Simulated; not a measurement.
# Dielectric response of LiF (110) films, part 5 of 7

How well do thin rocksalt LiF (110) films screen a perpendicular field?

Plane-wave DFT, PBEsol, built-in PAW (the session's first sound run).

So far. Step 25 (Single point, 18 atoms, units 9, field 0.05 V/Å): The dipole is 0.0222 e·Å, and the gap on the mesh 5.918 eV. Step 26 (Atoms held, 18 atoms, units 9, field -0.05 V/Å): The dipole is -0.0222 e·Å, and the gap on the mesh 5.918 eV.

### 27. Response with the atoms held, 18 atoms, units 9

This step: plane-wave DFT, PBEsol, built-in PAW; response to a field along the normal, atoms held.

Local field over the applied field, running mean. From the potentials at -0.05 and 0.05 V/Å; running mean over 1.425 Å, taken twice. Table of local field over applied field by z:

```
z (Å)  local field over applied field
  4.5                           1.000
  5.0                           1.000
  5.5                           0.999
  6.0                           0.995
  6.5                           0.984
  7.0                           0.954
  7.5                           0.886
  8.0                           0.771
  8.5                           0.630
  9.0                           0.513
  9.5                           0.453
 10.0                           0.450
 10.5                           0.470
 11.0                           0.485
 11.5                           0.486
 12.0                           0.480
 12.5                           0.476
 13.0                           0.477
 13.5                           0.480
 14.0                           0.481
 14.5                           0.481
 15.0                           0.481
 15.5                           0.481
 16.0                           0.479
 16.5                           0.477
 17.0                           0.477
 17.5                           0.481
 18.0                           0.486
 18.5                           0.483
 19.0                           0.465
 19.5                           0.447
 20.0                           0.460
 20.5                           0.533
 21.0                           0.658
 21.5                           0.797
 22.0                           0.903
 22.5                           0.963
 23.0                           0.988
 23.5                           0.996
 24.0                           0.999
 24.5                           1.000
 25.0                           1.000
```

The induced dipole is that of a conductor 7.00 Å thick.

### 28. Relaxing the film, 24 atoms, units 12

This step: plane-wave DFT, PBEsol, built-in PAW.

System of this step: LiF (110), 12 units. The cell holds 24 atoms: 12 Li and 12 F. Cell: a = 2.850 Å, b = 4.030 Å, c = 33.673 Å, α = 90.0°, β = 90.0°, γ = 90.0°. It derives from LiF (rocksalt LiF). Vacuum lies along c.

The next thickness, treated alike, so that differences show the interior and the faces cancel.

Input file input.yaml:

```yaml
crystal:
  lattice:
    - [2.84964033, 0.0, 0.0]
    - [0.0, 4.03, 0.0]
    - [0.0, 0.0, 33.673021805]
  atoms:
    - { symbol: Li, position: [0.5, 0.5, 0.2672762799] }
    - { symbol: F, position: [0.5, 0.0, 0.2672762799] }
    - { symbol: Li, position: [0.0, 0.0, 0.3095896835] }
    - { symbol: F, position: [0.0, 0.5, 0.3095896835] }
    - { symbol: Li, position: [0.5, 0.5, 0.3519030872] }
    - { symbol: F, position: [0.5, 0.0, 0.3519030872] }
    - { symbol: Li, position: [0.0, 0.0, 0.3942164908] }
    - { symbol: F, position: [0.0, 0.5, 0.3942164908] }
    - { symbol: Li, position: [0.5, 0.5, 0.4365298945] }
    - { symbol: F, position: [0.5, 0.0, 0.4365298945] }
    - { symbol: Li, position: [0.0, 0.0, 0.4788432982] }
    - { symbol: F, position: [0.0, 0.5, 0.4788432982] }
    - { symbol: Li, position: [0.5, 0.5, 0.5211567018] }
    - { symbol: F, position: [0.5, 0.0, 0.5211567018] }
    - { symbol: Li, position: [0.0, 0.0, 0.5634701055] }
    - { symbol: F, position: [0.0, 0.5, 0.5634701055] }
    - { symbol: Li, position: [0.5, 0.5, 0.6057835092] }
    - { symbol: F, position: [0.5, 0.0, 0.6057835092] }
    - { symbol: Li, position: [0.0, 0.0, 0.6480969128] }
    - { symbol: F, position: [0.0, 0.5, 0.6480969128] }
    - { symbol: Li, position: [0.5, 0.5, 0.6904103165] }
    - { symbol: F, position: [0.5, 0.0, 0.6904103165] }
    - { symbol: Li, position: [0.0, 0.0, 0.7327237201] }
    - { symbol: F, position: [0.0, 0.5, 0.7327237201] }
kpoints:
  mp_grid: { grid: [10, 6, 1] }
hamiltonian:
  xc: pbesol
scf:
  occupations: { method: fixed }
  convergence: { dr2_threshold: 1.0e-09 }
efield:
  axis: 3
  dipole_correction: true
  ramp_position: 0.97
  ramp_width: 0.06
relax:
  f_tol: 0.003
  max_steps: 100
output:
  write_potential: true
  write_density: true
  volumetric_format: npy
```

The run is started by

```
$ dft run input.yaml --threads 4 --pin off --max-ram 16384MiB --backend cpu --events-out ev --progress --plain --runs-dir out
```

Numbers of over 12 decimals in the logs are rounded to 6 here.

Log:

```text
[...]
Crystal: 24 atoms, lattice volume = 386.703 Å³
Basis set: ecut = 420 eV, 7589 PW (Γ), exchange–correlation on 40×54×480 points (8 copies of the dense FFT grid, shifted against one another)
Bands: 84, of which v1, the nominal top of the filled ones, is band 60 counted from 1 (59 counted from 0)
Symmetry: 4 space group operations
k-points: 24 of 60
[...]
- { symbol: Li, position: [0.5, 0.5, 0.605439] }
    - { symbol: F, position: [0.5, 0.0, 0.604997] }
    - { symbol: Li, position: [0.0, 0.0, 0.645791] }
    - { symbol: F, position: [0.0, 0.5, 0.646684] }
    - { symbol: Li, position: [0.5, 0.5, 0.691777] }
    - { symbol: F, position: [0.5, 0.0, 0.689694] }
    - { symbol: Li, position: [0.0, 0.0, 0.725847] }
    - { symbol: F, position: [0.0, 0.5, 0.729635] }
[key lines of the parts left out:]
SCF converged after 5 iterations
Free energy (F): -12077.494960 eV
Fermi energy:    -2.741155 eV
Dipole field:    D = -0.000000 V/Å  (p = -0.000000 e·Å, saw-weighted, corrected)
Work function:   Φ+ = 7.2020 eV   Φ− = 7.2021 eV
```

Run time: 1.9 min. Hardware: 4 threads of Arm Neoverse V1, shared host; peak memory 1.2 GiB; 7.4 min of CPU time.

The relaxation took 6 steps and lowered the energy by 0.18 eV; the largest force on the free atoms ends at 3.8e-4 eV/Å.

The gap is 6.26 eV, with the valence edge 7.20 eV and the conduction edge 0.94 eV under the upper vacuum level.

### 29. Single point on the relaxed film, 24 atoms, units 12

The next thickness, treated alike, so that differences show the interior and the faces cancel.

Input file input.yaml:

```yaml
crystal:
  lattice:
    - [2.84964033, 0.0, 0.0]
    - [0.0, 4.03, 0.0]
    - [0.0, 0.0, 33.673021805]
  atoms:
    - { symbol: Li, position: [0.5, 0.5, 0.2741525593] }
    - { symbol: F, position: [0.5, 0.0, 0.2703649363] }
    - { symbol: Li, position: [0.0, 0.0, 0.3082225679] }
    - { symbol: F, position: [0.0, 0.5, 0.3103058129] }
    - { symbol: Li, position: [0.5, 0.5, 0.3542085867] }
    - { symbol: F, position: [0.5, 0.0, 0.3533157134] }
    - { symbol: Li, position: [0.0, 0.0, 0.3945606829] }
    - { symbol: F, position: [0.0, 0.5, 0.3950027493] }
    - { symbol: Li, position: [0.5, 0.5, 0.4372801357] }
    - { symbol: F, position: [0.5, 0.0, 0.4370588973] }
    - { symbol: Li, position: [0.0, 0.0, 0.4788760747] }
    - { symbol: F, position: [0.0, 0.5, 0.4790159106] }
    - { symbol: Li, position: [0.5, 0.5, 0.5211239252] }
    - { symbol: F, position: [0.5, 0.0, 0.5209840893] }
    - { symbol: Li, position: [0.0, 0.0, 0.5627198641] }
    - { symbol: F, position: [0.0, 0.5, 0.5629411027] }
    - { symbol: Li, position: [0.5, 0.5, 0.6054393171] }
    - { symbol: F, position: [0.5, 0.0, 0.6049972507] }
    - { symbol: Li, position: [0.0, 0.0, 0.645791413] }
    - { symbol: F, position: [0.0, 0.5, 0.6466842872] }
    - { symbol: Li, position: [0.5, 0.5, 0.6917774311] }
    - { symbol: F, position: [0.5, 0.0, 0.6896941872] }
    - { symbol: Li, position: [0.0, 0.0, 0.7258474411] }
    - { symbol: F, position: [0.0, 0.5, 0.7296350642] }
kpoints:
  mp_grid: { grid: [10, 6, 1] }
hamiltonian:
  xc: pbesol
scf:
  occupations: { method: fixed }
  convergence: { dr2_threshold: 1.0e-09 }
efield:
  axis: 3
  dipole_correction: true
  ramp_position: 0.97
  ramp_width: 0.06
output:
  eigenvalues: true
  write_potential: true
  write_density: true
  volumetric_format: npy
```

Log:

```text
[...]
Crystal: 24 atoms, lattice volume = 386.703 Å³
Basis set: ecut = 420 eV, 7589 PW (Γ)
Bands: 84, of which v1, the nominal top of the filled ones, is band 60 counted from 1 (59 counted from 0)
Symmetry: 4 space group operations
k-points: 24 of 60
[...]
k-point 1: bands = [... 56 lower, -3.3480, -3.3452, -2.7532, -2.7526, 3.7520, 3.7563, 4.7984, 5.3349, ... 20 higher]
  k-point 2: bands = [... 56 lower, -3.3257, -3.3251, -2.7760, -2.7754, 4.4287, 4.4316, 5.5563, 6.0699, ... 20 higher]
  k-point 23: bands = [... 56 lower, -3.5056, -3.5049, -3.2230, -3.2225, 6.7905, 6.7912, 7.5134, 7.5144, ... 20 higher]
[key lines of the parts left out:]
SCF converged after 9 iterations
Free energy (F): -12077.495292 eV
Fermi energy:    -2.741137 eV
Dipole field:    D = -0.000003 V/Å  (p = -0.000007 e·Å, saw-weighted, corrected)
Work function:   Φ+ = 7.2022 eV   Φ− = 7.2021 eV
```

The job ended after 34 s (4 threads; peak memory 1.4 GiB).

The gap is 6.26 eV, with the valence edge 7.20 eV and the conduction edge 0.95 eV under the upper vacuum level.

### 30. Single point, 24 atoms, units 12, field 0.05 V/Å

input.yaml: that of step 29 with these lines changed.

```diff
@@ -36,3 +36,3 @@
   occupations: { method: fixed }
-  convergence: { dr2_threshold: 1.0e-09 }
+  convergence: { dr2_threshold: 1.0e-10 }
 efield:
@@ -42,4 +42,4 @@
   ramp_width: 0.06
+  amplitude: 0.05
 output:
-  eigenvalues: true
   write_potential: true
```

Log:

```text
[...]
Crystal: 24 atoms, lattice volume = 386.703 Å³
Basis set: ecut = 420 eV, 7589 PW (Γ)
Bands: 84, of which v1, the nominal top of the filled ones, is band 60 counted from 1 (59 counted from 0)
Symmetry: 4 space group operations
k-points: 24 of 60
[...]
k-point 0: bands = [... 56 lower, -3.3180, -3.2100, -2.9260, -2.5569, 3.2563, 3.7720, 4.3547, 5.1976, ... 20 higher]
  k-point 1: bands = [... 56 lower, -3.3483, -3.1839, -2.9377, -2.5682, 3.4942, 4.0091, 4.6088, 5.4525, ... 20 higher]
  k-point 2: bands = [... 56 lower, -3.3946, -3.1485, -2.9607, -2.5907, 4.1742, 4.6820, 5.3606, 6.1900, ... 20 higher]
  k-point 23: bands = [... 56 lower, -3.5256, -3.3849, -3.3241, -3.0560, 6.6184, 6.9571, 7.4875, 7.5262, ... 20 higher]
[key lines of the parts left out:]
SCF converged after 12 iterations
Free energy (F): -12077.496022 eV
Fermi energy:    -2.556888 eV
Dipole field:    D = 0.013661 V/Å  (p = 0.029193 e·Å, saw-weighted, corrected)
```

It took 39 s on 4 threads; peak memory 1.4 GiB.

The dipole is 0.0292 e·Å, and the gap on the mesh 5.813 eV.

### 31. Atoms held, 24 atoms, units 12, field -0.05 V/Å

input.yaml: that of step 30 with these lines changed.

```diff
@@ -42,3 +42,3 @@
   ramp_width: 0.06
-  amplitude: 0.05
+  amplitude: -0.05
 output:
```

Log:

```text
[...]
Crystal: 24 atoms, lattice volume = 386.703 Å³
Basis set: ecut = 420 eV, 7589 PW (Γ)
Bands: 84, of which v1, the nominal top of the filled ones, is band 60 counted from 1 (59 counted from 0)
Symmetry: 4 space group operations
k-points: 24 of 60
[...]
k-point 0: bands = [... 56 lower, -3.3183, -3.2105, -2.9254, -2.5574, 3.2570, 3.7715, 4.3544, 5.1979, ... 20 higher]
  k-point 1: bands = [... 56 lower, -3.3486, -3.1843, -2.9371, -2.5688, 3.4949, 4.0086, 4.6086, 5.4529, ... 20 higher]
  k-point 2: bands = [... 56 lower, -3.3949, -3.1490, -2.9602, -2.5912, 4.1748, 4.6815, 5.3604, 6.1903, ... 20 higher]
  k-point 23: bands = [... 56 lower, -3.5256, -3.3843, -3.3248, -3.0566, 6.6176, 6.9579, 7.4885, 7.5252, ... 20 higher]
[key lines of the parts left out:]
SCF converged after 12 iterations
Free energy (F): -12077.496023 eV
Fermi energy:    -2.557442 eV
Dipole field:    D = -0.013666 V/Å  (p = -0.029206 e·Å, saw-weighted, corrected)
```

Run time: 39 s. Hardware: 4 threads; peak memory 1.4 GiB; 2.6 min of CPU time.

The dipole is -0.0292 e·Å, and the gap on the mesh 5.814 eV.

### 32. Response with the atoms held, 24 atoms, units 12

This step: plane-wave DFT, PBEsol, built-in PAW; response to a field along the normal, atoms held.

Local field over the applied field, running mean. From the potentials at -0.05 and 0.05 V/Å; running mean over 1.425 Å, taken twice. The local field over applied field by z:

```
z (Å)  local field over applied field
    5                           1.000
    6                           0.995
    7                           0.956
    8                           0.776
    9                           0.516
   10                           0.449
   11                           0.485
   12                           0.480
   13                           0.477
   14                           0.481
   15                           0.480
   16                           0.480
   17                           0.480
   18                           0.480
   19                           0.480
   20                           0.481
   21                           0.476
   22                           0.484
   23                           0.476
   24                           0.447
   25                           0.589
   26                           0.854
   27                           0.978
   28                           0.998
   29                           1.000
```

The induced dipole is that of a conductor 9.20 Å thick.

### 33. Relaxing in the field, 24 atoms, units 12, field 0.05 V/Å

This step: plane-wave DFT, PBEsol, built-in PAW.

The same pair of relaxations in the field for this thickness.

input.yaml: that of step 31 with these lines changed.

```diff
@@ -42,3 +42,6 @@
   ramp_width: 0.06
-  amplitude: -0.05
+  amplitude: 0.05
+relax:
+  f_tol: 0.0006
+  max_steps: 70
 output:
```

Log:

```text
[...]
Crystal: 24 atoms, lattice volume = 386.703 Å³
Basis set: ecut = 420 eV, 7589 PW (Γ), exchange–correlation on 40×54×480 points (8 copies of the dense FFT grid, shifted against one another)
Bands: 84, of which v1, the nominal top of the filled ones, is band 60 counted from 1 (59 counted from 0)
Symmetry: 4 space group operations
k-points: 24 of 60
[...]
- { symbol: F, position: [0.0, 0.5, 0.562893] }
    - { symbol: Li, position: [0.5, 0.5, 0.605489] }
    - { symbol: F, position: [0.5, 0.0, 0.604964] }
    - { symbol: Li, position: [0.0, 0.0, 0.645863] }
    - { symbol: F, position: [0.0, 0.5, 0.646630] }
    - { symbol: Li, position: [0.5, 0.5, 0.691815] }
    - { symbol: F, position: [0.5, 0.0, 0.689681] }
    - { symbol: Li, position: [0.0, 0.0, 0.725931] }
    - { symbol: F, position: [0.0, 0.5, 0.729566] }
[key lines of the parts left out:]
SCF converged after 9 iterations
Free energy (F): -12077.496213 eV
Fermi energy:    -2.704483 eV
Dipole field:    D = 0.023451 V/Å  (p = 0.050117 e·Å, saw-weighted, corrected)
```

The job ended after 86 s (4 threads; peak memory 1.2 GiB; 5.6 min of CPU time).

The relaxation took 4 steps and lowered the energy by 5.2e-4 eV; the largest force on the free atoms ends at 5.5e-4 eV/Å.

The dipole is 0.0501 e·Å, and the gap on the mesh 6.128 eV.

### 34. Field on, atoms free, 24 atoms, units 12, field -0.05 V/Å

The opposite sign, again from the field-free geometry; the difference of the two cancels what relaxes without a field.

input.yaml: that of step 33 with these lines changed.

```diff
@@ -42,3 +42,3 @@
   ramp_width: 0.06
-  amplitude: 0.05
+  amplitude: -0.05
 relax:
```

Log:

```text
[...]
Crystal: 24 atoms, lattice volume = 386.703 Å³
Basis set: ecut = 420 eV, 7589 PW (Γ), exchange–correlation on 40×54×480 points (8 copies of the dense FFT grid, shifted against one another)
Bands: 84, of which v1, the nominal top of the filled ones, is band 60 counted from 1 (59 counted from 0)
Symmetry: 4 space group operations
k-points: 24 of 60
[...]
- { symbol: F, position: [0.0, 0.5, 0.563001] }
    - { symbol: Li, position: [0.5, 0.5, 0.605407] }
    - { symbol: F, position: [0.5, 0.0, 0.605047] }
    - { symbol: Li, position: [0.0, 0.0, 0.645738] }
    - { symbol: F, position: [0.0, 0.5, 0.646760] }
    - { symbol: Li, position: [0.5, 0.5, 0.691767] }
    - { symbol: F, position: [0.5, 0.0, 0.689730] }
    - { symbol: Li, position: [0.0, 0.0, 0.725787] }
    - { symbol: F, position: [0.0, 0.5, 0.729729] }
[key lines of the parts left out:]
SCF converged after 5 iterations
Free energy (F): -12077.496213 eV
Fermi energy:    -2.704539 eV
Dipole field:    D = -0.023451 V/Å  (p = -0.050117 e·Å, saw-weighted, corrected)
```

Run time: 78 s. Hardware: 4 threads; peak memory 1.2 GiB.

The relaxation took 4 steps and lowered the energy by 5.2e-4 eV; the largest force on the free atoms ends at 4.0e-4 eV/Å.

The dipole is -0.0501 e·Å, and the gap on the mesh 6.128 eV.

### 35. Response with the atoms relaxed, 24 atoms, units 12

This step: plane-wave DFT, PBEsol, built-in PAW; response to a field along the normal, atoms relaxed.

Local field over the applied field, running mean. From the potentials at -0.05 and 0.05 V/Å; running mean over 1.425 Å, taken twice. Table of local field over applied field by z:

```
z (Å)  local field over applied field
    5                           1.000
    6                           0.995
    7                           0.928
    8                           0.575
    9                           0.232
   10                          0.0228
   11                           0.165
   12                           0.120
   13                          0.0749
   14                           0.126
   15                           0.101
   16                          0.0976
   17                           0.115
   18                          0.0929
   19                           0.110
   20                           0.117
   21                          0.0709
   22                           0.151
   23                           0.116
   24                          0.0356
   25                           0.334
   26                           0.686
   27                           0.972
   28                           0.998
   29                           1.000
```

The induced dipole is that of a conductor 15.79 Å thick.

(Continued in part 6 of 7.)

[Logs are printed without paths, hosts, clocks, repeated set-up lines and the standing remarks that a program may print on its own settings, such as how far it seeks lower states.]

[Hosts, paths, dates, database ids (printed as entryN), source tags and the programs' standing remarks are cut or masked in the printed files.]

[Maps of the electrostatic potential energy from the program leave out the sawtooth potential of an applied field or a dipole correction, so their vacuum need not be flat; planar profiles and work functions include it.]
